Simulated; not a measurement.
# Hg2Ge (model cell, started as antifluorite): a soft mode frozen in

Wanted: the energy along a soft mode of Hg2Ge (model cell, started as antifluorite) and the structure at the end.

Program: an electronic-structure code. Level of theory: DFT LDA, scalar-relativistic, plane waves, PAW. Results are calculated unless marked as measured.

The structure was built from a prototype and need not be the compound's stable phase.

## 1. The structure

The structure is cubic, space group Fm-3m (No. 225). Conventional cell: a = 6.489 Å, b = 6.489 Å, c = 6.489 Å, α = 90.00°, β = 90.00°, γ = 90.00°. Nearest to Ge lie 8 Hg at 2.81 Å. Hg has 4 Ge at 2.81 Å nearest. Farther neighbours are not listed.

## 2. The dispersion

The cell comes from relaxations at this level that are not shown. Stability and thermal properties need the whole zone. Linear response on a 4×4×4 q mesh gives force constants as far as a supercell of that size would.

The input, input.yaml:

```yaml
crystal:
  lattice:
    - [0.0, 3.2442840351, 3.2442840351]
    - [3.2442840351, 0.0, 3.2442840351]
    - [3.2442840351, 3.2442840351, 0.0]
  atoms:
    - { symbol: Ge, position: [0.0, 0.0, 0.0] }
    - { symbol: Hg, position: [0.25, 0.25, 0.25] }
    - { symbol: Hg, position: [0.75, 0.75, 0.75] }
kpoints:
  mp_grid: { grid: [12, 12, 12] }
hamiltonian:
  xc: lda
scf:
  occupations: { method: methfessel_paxton, width: 0.15 }
output:
  eigenvalues: true
phonons:
  method: dfpt
  qmesh: [4, 4, 4]
  temperatures: { t_max: 1000, t_step: 50 }
  qpath:
    path:
      - [[0.0, 0.0, 0.0], [0.5, 0.0, 0.5], [0.625, 0.25, 0.625]]
      - [[0.375, 0.375, 0.75], [0.0, 0.0, 0.0], [0.5, 0.5, 0.5], [0.5, 0.25, 0.75], [0.5, 0.0, 0.5]]
    npoints: 10
```

Run with:

```console
$ dft run input.yaml --threads 4 --pin off --max-ram 7168MiB --backend cpu --events-out ev --progress --plain --runs-dir out
```

Numbers of over 12 decimals in the logs are rounded to 6 here.

The log of the run:

```text
Warning: phonons: the dynamical matrix that this run interpolates holds no multipole term above the dipole-dipole one, and a site of this crystal is no centre of inversion, so its interpolated transverse optical and acoustic branches and sound speeds can stay off near Gamma, and the density of states and the thermodynamics with them. What a run solves at a wave vector of phonons.qpoints, Gamma apart, where the deck admits one, is free of this, and under fd what a larger phonons.supercell samples
Engine: dft, aarch64-unknown-linux-gnu
Pseudopotentials: kind: paw
Pseudopotential: Ge, paw, valence charge 14, recommended cutoff 420 eV (normal), Ge.paw
Pseudopotential: Hg, paw, valence charge 20, recommended cutoff 420 eV (normal), Hg.paw
Functional definition: SPW92
  exchange = slater_x
  correlation = pw_c
Crystal: 3 atoms, lattice volume = 68.295 Å³
Basis set: ecut = 420 eV, 1363 PW (Γ), exchange–correlation on 64×64×64 points (8 copies of the dense FFT grid, shifted against one another)
Bands: 33, of which v1, the nominal top of the filled ones, is band 27 counted from 1 (26 counted from 0)
Symmetry: 48 space group operations
k-points: 72 of 1728
Non-local potential: Ge, projectors of the file, l = 0: 2, l = 1: 2, l = 2: 3, l = 3: 1
Non-local potential: Hg, projectors of the file, l = 0: 3, l = 1: 2, l = 2: 2, l = 3: 1
PAW form: soft (Blöchl's): semilocal exchange-correlation on the pseudo side does not see the compensation charge
PAW frozen core: Ge, regenerated for the run's functional, and the local potential with it (the file was generated under x = pbe(κ = 0.804, μ = 0.219515), c = pbe(β = 0.066725))
PAW frozen core: Hg, regenerated for the run's functional, and the local potential with it (the file was generated under x = pbe(κ = 0.804, μ = 0.219515), c = pbe(β = 0.066725))
PAW one-centre angular grid: Ge, 590 points (default); XC on 64 Gauss nodes
PAW one-centre angular grid: Hg, 590 points (default); XC on 64 Gauss nodes
Initial density: superposition of atomic densities (neutral atoms: chi_scale 0, normalization atom), corrected by the library's trained network
Initial wavefunctions: pseudopotential atomic-orbital guess
Functional: x = slater, c = lda
SCF iter   1: F=—  HF=-31260.088658 eV  |F-HF|=—  |Δ(HF+E_count)|=         —  Δρ=5.24e-3  dr2=1.12e-2  ethr=1.77e-3  ⟨swp⟩=5.3  Hψ=8585  notcnv=0
preconditioner: auto → Kerker (q_TF=auto, 2.624 Å⁻¹)  [metal: Δε(μ)=0.037 eV  Ē_g=15.904 eV  σ=0.150 eV  W_gap=0.20  n_scr=14 (ndim 8)  ℏωp=27.7 eV  f_vac=0.076  D(μ)=0.90/eV (n_scr^D=0)]
SCF iter   2: F=—  HF=-31260.086328 eV  |F-HF|=—  |Δ(HF+E_count)|=   2.33e-3  S|Δr|=    0.00e0  Δρ=2.55e-3  dr2=2.71e-3  ethr=2.08e-5  ⟨swp⟩=2.0  Hψ=4188  notcnv=0
SCF iter   3: F=—  HF=-31260.085665 eV  |F-HF|=—  |Δ(HF+E_count)|=   6.63e-4  S|Δr|=    0.00e0  Δρ=8.56e-4  dr2=5.55e-4  ethr=5.02e-6  ⟨swp⟩=2.2  Hψ=3011  notcnv=0
SCF iter   4: F=—  HF=-31260.085557 eV  |F-HF|=—  |Δ(HF+E_count)|=   1.08e-4  S|Δr|=    0.00e0  Δρ=3.03e-4  dr2=1.57e-4  ethr=1.03e-6  ⟨swp⟩=2.0  Hψ=3061  notcnv=0
SCF iter   5: F=—  HF=-31260.085527 eV  |F-HF|=—  |Δ(HF+E_count)|=   2.96e-5  S|Δr|=    0.00e0  Δρ=1.50e-4  dr2=2.93e-5  ethr=2.90e-7  ⟨swp⟩=2.1  Hψ=3402  notcnv=0
SCF iter   6: F=—  HF=-31260.085537 eV  |F-HF|=—  |Δ(HF+E_count)|=   1.01e-5  S|Δr|=    0.00e0  Δρ=4.62e-5  dr2=2.78e-6  ethr=5.43e-8  ⟨swp⟩=2.0  Hψ=2510  notcnv=0
SCF iter   7: F=—  HF=-31260.085537 eV  |F-HF|=—  |Δ(HF+E_count)|=   2.54e-7  S|Δr|=    0.00e0  Δρ=1.61e-5  dr2=1.38e-7  ethr=5.15e-9  ⟨swp⟩=2.0  Hψ=3221  notcnv=0
SCF iter   8: F=—  HF=-31260.085537 eV  |F-HF|=—  |Δ(HF+E_count)|=   1.92e-8  S|Δr|=    0.00e0  Δρ=2.39e-6  dr2=3.27e-9  ethr=2.55e-10  ⟨swp⟩=2.1  Hψ=3947  notcnv=0
SCF iter   9: F=—  HF=-31260.085537 eV  |F-HF|=—  |Δ(HF+E_count)|=  7.53e-10  S|Δr|=    0.00e0  Δρ=3.12e-7  dr2=4.20e-11  ethr=6.06e-12  ⟨swp⟩=3.0  Hψ=4345  notcnv=0
SCF iter  10: F=-31260.085537 eV  HF=-31260.085537 eV  |F-HF|=3.64e-12  |Δ(HF+E_count)|=  6.55e-11  S|Δr|=    0.00e0  Δρ=4.22e-8  dr2=1.03e-12  ethr=1.00e-12  ⟨swp⟩=8.7  Hψ=10936  notcnv=0
SCF 1 converged in 10 iterations: F = -31260.085537 eV  dr2 = 1.03e-12
  greatest PAW one-centre occupation: 1.000 electrons in one spin orbital (limit 2), on the Hg atom at site 2 (counted from 0), in its partial waves of l = 0
Initial density: read from a saved state, or passed on in memory by an earlier SCF of this step, an earlier step, the calling program or the single point that the run made first
iter 1 solved again at ethr=1.24e-8 eV; its pass at ethr=3.10e-3 eV (dr2=6.70e-6 eV) is discarded
SCF iter   1: F=—  HF=-31260.085533 eV  |F-HF|=—  |Δ(HF+E_count)|=         —  Δρ=1.20e-7  dr2=1.16e-11  ethr=1.24e-8  ⟨swp⟩=4.3  Hψ=15348  notcnv=0
eigensolver tolerance schedule: the retry pair's looser diagonalisation over-reported the residual by 577926.18 of it (diagonalisation noise at an unbounded share of the residual, at the tolerance the schedule requests for it); recorded, not acted on — ethr = c·dr2/N_el stays at c = 1.0e-1
preconditioner: auto → Kerker (q_TF=auto, 2.624 Å⁻¹)  [metal: Δε(μ)=0.042 eV  Ē_g=15.958 eV  σ=0.150 eV  W_gap=0.23  n_scr=14 (ndim 8)  ℏωp=27.7 eV  f_vac=0.071  D(μ)=0.90/eV (n_scr^D=0)]
SCF iter   2: F=—  HF=-31260.085537 eV  |F-HF|=—  |Δ(HF+E_count)|=   3.44e-6  S|Δr|=    0.00e0  Δρ=6.72e-8  dr2=3.48e-12  ethr=1.00e-12  ⟨swp⟩=3.7  Hψ=10693  notcnv=0
SCF iter   3: F=-31260.085537 eV  HF=-31260.085537 eV  |F-HF|=1.09e-11  |Δ(HF+E_count)|=    0.00e0  S|Δr|=    0.00e0  Δρ=4.96e-8  dr2=1.90e-12  ethr=1.00e-12  ⟨swp⟩=1.0  Hψ=5040  notcnv=0
SCF 2 converged in 3 iterations: F = -31260.085537 eV  dr2 = 1.90e-12
phonons: the bands overlap, so this run is a metal and interpolates without the dipole-dipole term. If the crystal is really an insulator or semiconductor, its LO-TO splitting is missing
NSCF: frozen V_eff on 72 k-points
WARN: eigensolver did not converge (k=34): 1 band(s) unlocked after 20 sweeps at ethr=1.93e-12 eV (storage-precision floor; scheduled 1.00e-12 eV) (lowest unlocked band 32, counted from 0; max residual 3.38e-6 eV among the unlocked bands, 3.38e-6 eV over every band; other slots of this pass that fall short are told together in one closing line; warning suppressed until the next SCF loop or pass starts)
WARN: eigensolver did not converge in 2 slots of this pass, the one above among them; of largest residual over every band (k=39): 1 band(s) unlocked (lowest unlocked band 32, counted from 0; max residual 4.85e-6 eV among the unlocked bands, 4.85e-6 eV over every band); of lowest unlocked band (k=34): band 32
NSCF: frozen V_eff on 163 k-points
DFPT response loops at q = (0, 0, 0) (fractional): preconditioner auto → Kerker (q_TF=auto, 2.624 Å⁻¹) (partly filled bands, converged f_vac=0.071); β = 1.00, the filter's whole step (`scf.mixing.beta` (0.50) is not read by the response loops under this deck's `scf.mixing.preconditioner`; to damp them name `kerker` or `kerker_dos`, under which they read `scf.mixing.beta`, and type it under 1.00, their step now; both keys bind the ground state too); Broyden in place of MSR1
NSCF: frozen V_eff on 1872 k-points
DFPT response loops at q = (0, 0, 0.25) (fractional): mixed as the last ones told, above
NSCF: frozen V_eff on 952 k-points
DFPT response loops at q = (0, 0, -0.5) (fractional): mixed as the last ones told, above
NSCF: frozen V_eff on 1020 k-points
DFPT response loops at q = (0, 0.25, 0.25) (fractional): mixed as the last ones told, above
NSCF: frozen V_eff on 3456 k-points
DFPT response loops at q = (0, 0.25, -0.5) (fractional): mixed as the last ones told, above
phonons.qmesh, q = [0.0000, 0.2500, -0.5000]: its response loops start from zero, take more passes and end by a threshold: the memory limit or budget leaves too little room for the subspace of the ground state's own states beside the solves, or none could be made (phonons.method)
NSCF: frozen V_eff on 1872 k-points
DFPT response loops at q = (0, 0.25, -0.25) (fractional): mixed as the last ones told, above
NSCF: frozen V_eff on 560 k-points
DFPT response loops at q = (0, -0.5, -0.5) (fractional): mixed as the last ones told, above
NSCF: frozen V_eff on 1020 k-points
DFPT response loops at q = (0.25, -0.5, -0.25) (fractional): mixed as the last ones told, above
SCF converged after 10 iterations
Stability not checked: this state was not tested for a lower state beside it, because cold or Methfessel-Paxton smearing, or corrected tetrahedra, fill the levels in a way that the test cannot read (fill_not_monotonic; see scf.lower_state_search)
Free energy (F): -31260.085537 eV
Harris-Foulkes:  -31260.085537 eV  (|F-HF|=3.64e-12)
Internal energy: -31260.086571 eV  (E = F + TS)
E sigma→0 (E₀):  -31260.085795 eV
Entropy (-TS):   0.001034 eV (0.345 meV/atom)
Fermi energy:    13.083375 eV
--- Per-component energies (eV) ---
  E_band       = -955.473489
  E_kinetic    = 1321.391588
  E_local      = -7680.085337  (includes V_loc(G=0)·N_el)
  E_nonlocal   = 578.137939
  E_hartree    = 3311.384514
  E_xc         = -514.590159
  E_vxc        = -590.949093  (∫ρ·V_xc dr)
  E_paw        = -21248.327357  (= ΣΔE_a)
  E_vpaw       = -1206.739506  (= ΣTr[D̂ρ^β])
  E_aug_tail   = 0.001938  (compensation charges beyond the density's cutoff)
  E_ewald      = -7031.060210
  E_core_change = 3.060512  (= ΣΔE_core)
  E_smearing   = 0.001034  (= −TS)
  E_closure    = 0.000000  (closes the sum)
  Σ components = -31260.085537   (vs F -31260.085537, Δ=0.00e0)
--- Band table (eV; the first three rows and the last of 72) ---
  k-point 0: bands = [... 23 lower, 6.8334, 11.7216, 14.1545, 14.4670, 14.4670, 14.4670, 15.2331, 15.2331, ... 2 higher]
  k-point 1: bands = [... 23 lower, 6.7911, 11.5264, 13.1605, 14.2156, 14.2156, 14.5913, 15.5416, 15.5416, ... 2 higher]
  k-point 2: bands = [... 23 lower, 6.6708, 10.7979, 12.1830, 13.8480, 13.8480, 15.1951, 16.0382, 16.0382, ... 2 higher]
  k-point 71: bands = [... 23 lower, 7.1734, 8.4486, 8.4486, 9.8768, 15.7390, 15.7390, 16.7226, 17.7444, ... 2 higher]
--- Phonons (Γ-DFPT): 2 representative perturbations + reference (Σ response iterations 6) ---
  ASR residual: 2.518e-5 → 0.000e0 eV/Å²; symmetrization residual: 4.504e-6 eV/Å²
  ASR residual per site (eV/Å²): 2.16e-6 2.52e-5 2.52e-5
  Γ frequencies (cm⁻¹): 0.00 0.00 0.00 67.27 67.27 67.27 95.61 95.61 95.61
--- Phonons (arbitrary-q DFPT): 8 irreducible q on the 4×4×4 mesh ---
  q = [0.0000, 0.0000, 0.0000] (star 1, of the zone-centre solve; hermiticity 4.12e-6, symmetrization 3.35e-11): -0.00 -0.00 0.00 67.27 67.27 67.27 95.61 95.61 95.61
  q = [0.0000, 0.0000, 0.2500] (star 8, 2 solved perturbations on 936 of 1728 k-point pairs; hermiticity 2.98e-6, symmetrization 5.83e-12): 11.77 11.77 49.03 56.80 64.16 64.16 106.93 106.93 120.07
  q = [0.0000, 0.0000, -0.5000] (star 4, 2 solved perturbations on 476 of 1728 k-point pairs; hermiticity 4.39e-5, symmetrization 4.06e-5): 12.44 12.44 25.17 62.81 62.81 70.17 115.93 115.93 136.78
  q = [0.0000, 0.2500, 0.2500] (star 6, 4 solved perturbations in 1608 linear systems a pass and spin channel, the states on 510 of 1728 k-point pairs; hermiticity 4.71e-6, symmetrization 1.34e-12): 7.46 7.46 55.48 55.48 58.65 58.94 116.09 116.09 117.69
  q = [0.0000, 0.2500, -0.5000] (star 24, 4 solved perturbations in 5328 linear systems a pass and spin channel, the states on 1728 of 1728 k-point pairs; hermiticity 1.83e-5, symmetrization 4.37e-12): -5.92 23.92 30.34 49.82 53.28 73.87 125.71 126.22 136.37
  q = [0.0000, 0.2500, -0.2500] (star 12, 4 solved perturbations in 2892 linear systems a pass and spin channel, the states on 936 of 1728 k-point pairs; hermiticity 2.56e-6, symmetrization 2.97e-12): 20.96 22.44 39.19 48.96 61.30 67.50 121.98 128.48 134.41
  q = [0.0000, -0.5000, -0.5000] (star 3, 4 solved perturbations in 886 linear systems a pass and spin channel, the states on 280 of 1728 k-point pairs; hermiticity 9.90e-7, symmetrization 8.22e-8): -15.41 -15.41 23.25 44.04 44.04 82.04 130.18 130.18 135.73
  q = [0.2500, -0.5000, -0.2500] (star 6, 4 solved perturbations in 1544 linear systems a pass and spin channel, the states on 510 of 1728 k-point pairs; hermiticity 5.07e-5, symmetrization 2.53e-5): 21.81 22.26 37.40 37.40 46.48 77.81 134.56 134.56 142.07
  sum rule: each row above includes the acoustic sum rule's correction from the zone centre's row sums; it moved no ω² by more than (0.18 cm⁻¹)²
  mesh force constants: q→R imaginary residual 6.02e-18; ASR residual 2.518e-5 → 0.000e0 eV/Å²; symmetrization residual 1.776e-15 eV/Å²
  interpolated dispersion: 62 rows × 9 modes
  density of states and harmonic sums: on the 20×20×20 q-mesh, interpolated from the force constants of a 4×4×4 supercell (no non-analytic term)
  largest difference from the sums on the solved wave vectors: F 1.24e-1 eV, S 1.54e-4 and C_V 2.99e-5 eV/K
  zero-point energy: 0.038510 eV/cell   skipped modes (ω ≤ 0): 59, of them read as no rigid motion or as one in doubt: 56 (1.688e-1 modes/cell left out, lowest -15.45 cm⁻¹)   left out of the sums: 1.88e-2 of the cell's modes: C_V's classical limit lies that fraction below 3 k_B per atom; for a crystal, a wire or a layer, F and S can be off by more, and a phonons.interpolated_qmesh denser along its periods is the remedy for the sampling
```

It took 50 min on 4 threads of Arm Neoverse N1, shared host; peak memory 5.6 GiB.

Numbers from this step:

| Property | Result |
| --- | --- |
| volume per atom | 22.76 Å³ |
| gap on the k-mesh | 0 eV |
| sum-rule residual before enforcement | 2.52e-5 eV/Å² |
| lowest frequency on the path | -15.45 cm⁻¹ |
| point group | m-3m |
| highest frequency on the path or at a solved wavevector | 142.1 cm⁻¹ |
| highest optical mode at the zone centre (no LO-TO term) | 95.61 cm⁻¹ |
| lowest optical zone-centre mode | 67.27 cm⁻¹ |
| lowest mode on the q mesh (acoustic modes at Γ apart) | -15.41 cm⁻¹ |

Frequencies (cm⁻¹) solved at each irreducible wavevector; negative means imaginary. Frequencies by wavevector, by row:

```csv
q in reciprocal lattice units,star,mode 1,mode 2,mode 3,mode 4,mode 5,mode 6,mode 7,mode 8,mode 9
0 0 0,1,0,0,0,67.3,67.3,67.3,95.6,95.6,95.6
0 0 0.25,8,11.8,11.8,49,56.8,64.2,64.2,106.9,106.9,120.1
0 0 -0.5,4,12.4,12.4,25.2,62.8,62.8,70.2,115.9,115.9,136.8
0 0.25 0.25,6,7.5,7.5,55.5,55.5,58.6,58.9,116.1,116.1,117.7
0 0.25 -0.5,24,-5.9,23.9,30.3,49.8,53.3,73.9,125.7,126.2,136.4
0 0.25 -0.25,12,21,22.4,39.2,49,61.3,67.5,122,128.5,134.4
0 -0.5 -0.5,3,-15.4,-15.4,23.2,44,44,82,130.2,130.2,135.7
0.25 -0.5 -0.25,6,21.8,22.3,37.4,37.4,46.5,77.8,134.6,134.6,142.1
```

[end of part 1 of 2]

[Logs are printed without paths, hosts, clocks, repeated set-up lines and the standing remarks that a program may print on its own settings, such as how far it seeks lower states.]

[Hosts, paths, dates, database ids (printed as entryN), source tags and the programs' standing remarks are cut or masked in the printed files.]
